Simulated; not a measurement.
**1T-BiSCl monolayer in a perpendicular field**

What dipole does a perpendicular field induce in the 1T-BiSCl monolayer, and does the gap follow? A positive field points along +c.

Method: plane-wave DFT, PBE-D3(BJ), built-in PAW.

Most raw output is cut from this account.

**1. The structure**

The cell holds 3 atoms: 1 Cl, 1 Bi and 1 S. Cell: a = 4.080 Å, b = 4.080 Å, c = 36.609 Å, α = 90.0°, β = 90.0°, γ = 120.0°. Vacuum lies along c.

**2. Relaxing the slab**

The starting cell is a guess, so the in-plane lattice and the atoms are relaxed first, with the slab cut off from its images along the normal.

File input.yaml:

```yaml
crystal:
  lattice:
    - [4.07975, 0.0, 0.0]
    - [-2.039875, 3.5331671411, 0.0]
    - [0.0, 0.0, 36.6092341162]
  atoms:
    - { symbol: Cl, position: [0.6666666667, 0.3333333333, 0.4616321649] }
    - { symbol: Bi, position: [0.0, 0.0, 0.5010370668] }
    - { symbol: S, position: [0.3333333333, 0.6666666667, 0.5383678351] }
  periodic: [true, true, false]
kpoints:
  mp_grid: { grid: [12, 12, 1] }
hamiltonian:
  xc: pbe
  dispersion: d3bj
scf:
  occupations: { method: fermi_dirac, width: 0.05 }
  convergence: { dr2_threshold: 1.0e-09 }
relax:
  f_tol: 0.004
  max_steps: 90
  cell: {}
output:
  write_potential: true
  write_density: true
  volumetric_format: npy
```

The run is started by

```
$ dft run input.yaml --threads 2 --pin off --max-ram 3072MiB --backend cpu --events-out ev --progress --plain --runs-dir out
```

Run time: 38 s. Hardware: 2 threads of Intel Xeon 6975P-C (Granite Rapids), shared host; peak memory 0.76 GiB; 73 s of CPU time.

The steps of the relaxation:

| step | energy less that of the first step (eV) | largest force component (eV/Å) | volume (Å³) |
| --- | --- | --- | --- |
| 1 | 0.0000 | 1.5042 | 527.70 |
| 2 | -0.2208 | 0.2178 | 530.56 |
| 3 | -0.2267 | 0.3450 | 520.31 |
| 4 | -0.2365 | 0.0568 | 518.37 |
| 5 | -0.2387 | 0.0229 | 513.38 |
| 6 | -0.2391 | 0.0032 | 511.17 |
| 7* | -0.2388 | 0.0032 | 511.17 |

Relaxation steps marked * repeat the geometry before them on a plane-wave basis chosen anew for their cell, so energy and pressure can jump there.

Forces are held to the 6 operations that the run works with; a distortion that breaks them can't arise in this run.

| cell as run | before | after | change |
| --- | --- | --- | --- |
| a (Å) | 4.080 | 4.015 | -1.6 % |
| b (Å) | 4.080 | 4.015 | -1.6 % |

The atoms that moved most (Å, along periodic axes as changes of fractional coordinates times the final cell, across vacuum about the mean position):

| atom | dx | dy | dz | length |
| --- | --- | --- | --- | --- |
| Cl1 | 0.000 | 0.000 | -0.247 | 0.247 |
| S3 | 0.000 | 0.000 | 0.162 | 0.162 |
| Bi2 | 0.000 | 0.000 | 0.085 | 0.085 |

The relaxed structure:

```xyz
3
Lattice="4.0153 0.0000 0.0000 -2.0077 3.4774 0.0000 0.0000 0.0000 36.6092" Properties=species:S:1:pos:R:3
Cl    2.0077    1.1591   16.6528
Bi    0.0000    0.0000   18.4279
S     0.0000    2.3183   19.8711
```

This step gave:

- gap on the k-mesh: 1.888 eV

The lattice constant a goes from 4.080 to 4.015 Å.

**3. Atoms held, field 0**

A sawtooth potential applies the field, turning back in the middle of the vacuum. With the dipole correction the typed value is the field outside the slab. The induced dipole is small, so the SCF threshold is tight.

The cell differs from the one that the last finished run ended in (c 36.609 → 21.218 Å).

File input.yaml:

```yaml
crystal:
  lattice:
    - [4.0153371237, 0.0, 0.0]
    - [-2.0076685618, 3.4773839539, 0.0]
    - [0.0, 0.0, 21.2183300338]
  atoms:
    - { symbol: Cl, position: [0.6666666667, 0.3333333333, 0.4241615615] }
    - { symbol: Bi, position: [0.0, 0.0, 0.5078203679] }
    - { symbol: S, position: [0.3333333333, 0.6666666667, 0.5758384385] }
kpoints:
  mp_grid: { grid: [12, 12, 1] }
  band_path:
    path: [[0, 0, 0], [0.5, 0, 0], [0.33333333, 0.33333333, 0], [0, 0, 0]]
    npoints: 16
hamiltonian:
  xc: pbe
  dispersion: d3bj
scf:
  occupations: { method: fermi_dirac, width: 0.02585 }
  convergence: { dr2_threshold: 1.0e-10 }
efield:
  axis: 3
  dipole_correction: true
  ramp_position: 0.97
  ramp_width: 0.06
  amplitude: 0
output:
  dos: { projected: true, e_range: [-6, 5] }
  write_potential: true
  write_density: true
  volumetric_format: npy
  elf: true
```

Run time: 5.8 s. Hardware: 2 threads; peak memory 0.55 GiB; 11 s of CPU time.

This step gave:

```
dipole along the normal            : 0.02216 e·Å
gap along the path                 : 1.869 eV
smallest direct gap along the path : 2.184 eV
step between the vacuum levels     : -0.2871 eV
ionisation energy, upper face      : 6.692 eV
electron affinity, upper face      : 4.823 eV
ionisation energy, lower face      : 6.979 eV
gap, the smaller of path and mesh  : 1.869 eV
```

Running mean over a fixed 2.5 Å (it still follows the layers) of the planar mean; the ramp of the sawtooth is left out. Table of electron's electrostatic potential energy less the Fermi level by z:

| z (Å) | electron's electrostatic potential energy less the Fermi level (eV) |
| --- | --- |
| 3.0 | 6.02 |
| 3.5 | 6.02 |
| 4.0 | 6.02 |
| 4.5 | 6.02 |
| 5.0 | 6.02 |
| 5.5 | 6.02 |
| 6.0 | 6.01 |
| 6.5 | 5.96 |
| 7.0 | 5.70 |
| 7.5 | 4.58 |
| 8.0 | 2.72 |
| 8.5 | 1.10 |
| 9.0 | -0.739 |
| 9.5 | -3.95 |
| 10.0 | -6.47 |
| 10.5 | -7.08 |
| 11.0 | -7.57 |
| 11.5 | -7.38 |
| 12.0 | -4.62 |
| 12.5 | -1.18 |
| 13.0 | 1.21 |
| 13.5 | 3.27 |
| 14.0 | 4.90 |
| 14.5 | 5.55 |
| 15.0 | 5.69 |
| 15.5 | 5.72 |
| 16.0 | 5.73 |
| 16.5 | 5.73 |
| 17.0 | 5.73 |
| 17.5 | 5.73 |
| 18.0 | 5.73 |

The density of states has structure finer than the step of the table below, so its rows give means over 0.25 eV, whole bins alone (the curve runs from -6 to 2.9 eV). Peaks (eV: height): -3.600: 8.36, -2.310: 16.0, -2.170: 35.2, -1.260: 4.34.

Table of density of states by energy, zero at the Fermi level of the run, which the smearing sets inside the gap; means over each step:

| energy (eV) | density of states (states/eV a cell) |
| --- | --- |
| -5.25 | 0 |
| -5.00 | 0.992 |
| -4.75 | 2.67 |
| -4.50 | 1.48 |
| -4.25 | 2.66 |
| -4.00 | 2.57 |
| -3.75 | 3.62 |
| -3.50 | 4.25 |
| -3.25 | 2.39 |
| -3.00 | 1.98 |
| -2.75 | 1.03 |
| -2.50 | 3.55 |
| -2.25 | 10.8 |
| -2.00 | 1.71 |
| -1.75 | 0.219 |
| -1.50 | 1.83 |
| -1.25 | 3.42 |
| -1.00 | 1.89 |
| -0.75 | 0 |
| -0.50 | 0 |
| -0.25 | 0 |
| 0.00 | 0 |
| 0.25 | 0 |
| 0.50 | 0 |
| 0.75 | 0 |
| 1.00 | 0.104 |
| 1.25 | 0.263 |
| 1.50 | 0.396 |
| 1.75 | 1.21 |
| 2.00 | 2.37 |
| 2.25 | 1.79 |
| 2.50 | 2.54 |
| 2.75 | 2.34 |

Projected DOS per atom over height of the atomic layer and energy from the Fermi level. Layers: Cl Bi S from below.

Ten even steps from '0' (0.00 states/eV) to '9' (3.80 states/eV), each cell a mean:
```
041
031
031
000
000
000
000
000
000
002
214
001
709
403
300
511
522
321
111
110
000
000
```
Columns: height of the atomic layer (Å) from 9 to 12.2 (not evenly spaced); rows upwards: energy from the Fermi level (eV) from -5.96 to 2.86.

Electronic bands along the path, in eV, zero at the Fermi level of the run, which the smearing sets inside the gap:

| point | band 11 | band 12 | band 13 | band 14 | band 15 | band 16 | band 17 | band 18 |
| --- | --- | --- | --- | --- | --- | --- | --- | --- |
| Γ | -2.73 | -1.89 | -1.89 | -1.28 | 0.91 | 2.41 | 2.41 | 5.27 |
| halfway | -3.24 | -2.31 | -2.08 | -1.13 | 1.75 | 3.02 | 3.04 | 5.78 |
| M | -3.62 | -2.27 | -2.23 | -1.70 | 1.88 | 3.38 | 3.60 | 5.50 |
| halfway | -3.71 | -2.50 | -2.20 | -1.39 | 2.54 | 3.11 | 3.68 | 6.01 |
| K | -4.17 | -2.55 | -2.18 | -1.27 | 2.84 | 3.29 | 3.74 | 7.05 |
| halfway | -3.09 | -2.44 | -2.19 | -1.05 | 2.33 | 2.60 | 3.28 | 5.97 |
| Γ | -2.73 | -1.89 | -1.89 | -1.28 | 0.91 | 2.41 | 2.41 | 5.27 |

Electrostatic potential energy in the ca plane at fractional y = 0.000, with atoms of Bi within 0.2 Å of it. With pseudopotentials it is smooth inside the atoms' cores, unlike the true potential.

Values in eV, 6 rows by 16 columns, each cell a mean:
```
  3   3   3   3   3   3   3  -2 -34 -38  -4   2   3   3   3   3
  3   3   3   3   3   3   3   0 -10 -12  -1   2   3   3   3   3
  3   3   3   3   3   3   2   0   0  -1  -1   2   3   3   3   3
  3   3   3   3   3   3   2   0  -1  -2  -1   2   3   3   3   3
  3   3   3   3   3   3   3   0 -17 -20  -2   2   3   3   3   3
  3   3   3   3   3   3   3  -3 -37 -41  -5   2   3   3   3   3
```
Columns run along c (16.0 Å, from fractional 0.09 to 0.84 of the cell; values clipped at the 3rd and 97th percentile), rows up along a (4.0 Å). Atoms in or near the plane, at fractional coordinates: Bi at (0.51, 0.00).

ELF in the ca plane at fractional y = 0.000, with atoms of Bi within 0.2 Å of it. It is the smooth field of the valence electrons, not physical close to the nuclei.

Ten even steps from '0' (0.00) to '9' (0.76), each cell a mean:
```
00000000000000002562125420000000000000000000
00000000000000001455455321000000000000000000
00000000000012332235543344320000000000000000
00000000000135775322334677642100000000000000
00000000000257998521136899864100000000000000
00000000001258999620136899874200000000000000
00000000000247887411235788753100000000000000
00000000000024553224433466531000000000000000
00000000000001111356554322110000000000000000
00000000000000002464235320000000000000000000
00000000000000003551324420000000000000000000
```
Columns run along c (16.0 Å, from fractional 0.16 to 0.92 of the cell), rows up along a (4.0 Å). Atoms in or near the plane, at fractional coordinates: Bi at (0.51, 0.00).

Valence density in the ca plane at fractional y = 0.000, with atoms of Bi within 0.2 Å of it. It is the smooth field of the valence electrons, not physical close to the nuclei.

Values in e/Å³, 6 rows by 16 columns, each cell a mean:
```
0.0 0.0 0.0 0.0 0.0 0.0 0.0 0.1 2.7 3.2 0.2 0.0 0.0 0.0 0.0 0.0
0.0 0.0 0.0 0.0 0.0 0.0 0.0 0.1 0.4 0.5 0.1 0.0 0.0 0.0 0.0 0.0
0.0 0.0 0.0 0.0 0.0 0.0 0.1 0.2 0.1 0.1 0.2 0.1 0.0 0.0 0.0 0.0
0.0 0.0 0.0 0.0 0.0 0.0 0.1 0.2 0.1 0.2 0.2 0.1 0.0 0.0 0.0 0.0
0.0 0.0 0.0 0.0 0.0 0.0 0.0 0.1 0.8 0.9 0.1 0.0 0.0 0.0 0.0 0.0
0.0 0.0 0.0 0.0 0.0 0.0 0.0 0.1 3.5 4.2 0.2 0.0 0.0 0.0 0.0 0.0
```
Columns run along c (16.0 Å, from fractional 0.09 to 0.84 of the cell), rows up along a (4.0 Å). Atoms in or near the plane, at fractional coordinates: Bi at (0.51, 0.00).

The gap is 1.87 eV, with the valence edge 6.69 eV and the conduction edge 4.82 eV under the upper vacuum level. Spin-orbit coupling, left out in this run, matters for the bands of elements this heavy.

**4. Single point, field 0.1 V/Å**

input.yaml: that of step 3 with these lines changed.

```diff
@@ -25,5 +25,4 @@
   ramp_width: 0.06
-  amplitude: 0
+  amplitude: 0.1
 output:
-  dos: { projected: true, e_range: [-6, 5] }
   write_potential: true
@@ -31,2 +30 @@
   volumetric_format: npy
-  elf: true
```

It took 5.8 s on 2 threads; peak memory 0.53 GiB.

The dipole is 0.0582 e·Å, 0.0361 e·Å from its value without field, and the gap 1.860 eV.

**5. Single point, field -0.1 V/Å**

input.yaml: that of step 4 with these lines changed.

```diff
@@ -25,3 +25,3 @@
   ramp_width: 0.06
-  amplitude: 0.1
+  amplitude: -0.1
 output:
```

Elapsed: 5.9 s, on 2 threads; peak memory 0.52 GiB.

The dipole is -0.0140 e·Å, -0.0361 e·Å from its value without field, and the gap 1.878 eV.

**6. Response, atoms held**

This step: plane-wave DFT, PBE-D3(BJ), built-in PAW; response to a field along the normal, atoms held.

The dipoles give the slope, and the difference of two potentials shows where the field is screened.

This step gave:

```yaml
equivalent_conductor_thickness_p_eps_0ae: 4.678 Å
distance_between_the_outer_atoms: 3.218 Å
```

Table of dipole of the cell by applied field:

| applied field (V/Å) | dipole of the cell (e·Å) |
| --- | --- |
| -0.1000 | -0.0140 |
| 0.0000 | 0.0222 |
| 0.1000 | 0.0582 |

Local field over the applied field, running mean. From the potentials at -0.1 and 0.1 V/Å; running mean over 2.5 Å. Local field over applied field against z:

z (Å), local field over applied field and a bar:
```
      4.5      1.000 ##############################
      5.0      0.999 ##############################
      5.5      0.996 ##############################
      6.0      0.987 ##############################
      6.5      0.958 #############################
      7.0      0.887 ##########################
      7.5      0.761 ######################
      8.0      0.603 #################
      8.5      0.438 ############
      9.0      0.289 #######
      9.5      0.182 ####
     10.0      0.118 #
     10.5      0.083 
     11.0      0.073 
     11.5      0.089 #
     12.0      0.155 ###
     12.5      0.287 #######
     13.0      0.460 #############
     13.5      0.635 ##################
     14.0      0.793 #######################
     14.5      0.906 ###########################
     15.0      0.964 #############################
     15.5      0.988 ##############################
     16.0      0.996 ##############################
     16.5      0.999 ##############################
     17.0      1.000 ##############################
```

Electrons, planar mean, per unit field. The induced electron density by z:

| z (Å) | induced electron density (e/Å³ per V/Å) |
| --- | --- |
| 4.13 | 3.3e-7 |
| 4.57 | 1.1e-6 |
| 5.01 | 3.8e-6 |
| 5.45 | 1.2e-5 |
| 5.89 | 4.0e-5 |
| 6.34 | 1.2e-4 |
| 6.78 | 3.5e-4 |
| 7.22 | 9.1e-4 |
| 7.66 | 0.00209 |
| 8.10 | 0.00338 |
| 8.55 | 0.00253 |
| 8.99 | 0.00108 |
| 9.43 | 5.7e-4 |
| 9.87 | -2.9e-5 |
| 10.31 | 9.6e-5 |
| 10.90 | 8.8e-4 |
| 11.35 | 2.1e-4 |
| 11.79 | -8.7e-4 |
| 12.23 | -0.00118 |
| 12.67 | -0.00232 |
| 13.11 | -0.00342 |
| 13.56 | -0.00249 |
| 14.00 | -0.00124 |
| 14.44 | -5.3e-4 |
| 14.88 | -2.1e-4 |
| 15.32 | -7.8e-5 |
| 15.77 | -2.8e-5 |
| 16.21 | -9.5e-6 |
| 16.65 | -3.2e-6 |
| 17.09 | -1.1e-6 |

The smaller of the gaps on the path and on the k-mesh, counted as 0 under 0.03 eV. Gap against applied field:

| applied field (V/Å) | gap (eV) |
| --- | --- |
| -0.1000 | 1.88 |
| 0.0000 | 1.87 |
| 0.1000 | 1.86 |

By hand: between -0.1 and 0.1 V/Å the dipole changes by 0.07219 e·Å, a slope of 0.3610 e·Å²/V. A perfect conductor of thickness t has p = ε₀AEt, so t = 180.95 × 0.3610 / 13.963 = 4.68 Å (e/ε₀ = 180.95 V·Å, A in Å²).

The induced dipole is that of a conductor 4.68 Å thick.

**7. Outcome**

```
gap without field                          : 1.87 eV
ionisation energy, upper face              : 6.69 eV
electron affinity, upper face              : 4.82 eV
step between the vacuum levels             : -0.287 eV
equivalent conductor thickness, atoms held : 4.68 Å
```

In words: The induced dipole equals that of a perfect conductor 4.68 Å thick, while the outer atoms lie 3.22 Å apart; an out-of-plane ε follows only once a thickness t is chosen, by 1 − 1/ε = 4.68 Å / t. The two faces differ: the vacuum level above lies 0.29 eV lower than the one below. The gap stays within 0.01 eV of 1.87 eV over the fields run, up to 0.1 V/Å in size. Semilocal functionals give gaps that are too small, and excitons are not included. Spin-orbit coupling is left out, which matters for the bands of elements this heavy.

[Logs are printed without paths, hosts, clocks, repeated set-up lines and the standing remarks that a program may print on its own settings, such as how far it seeks lower states.]

[Hosts, paths, dates, database ids (printed as entryN), source tags and the programs' standing remarks are cut or masked in the printed files.]

[Maps of the electrostatic potential energy from the program leave out the sawtooth potential of an applied field or a dipole correction, so their vacuum need not be flat; planar profiles and work functions include it.]
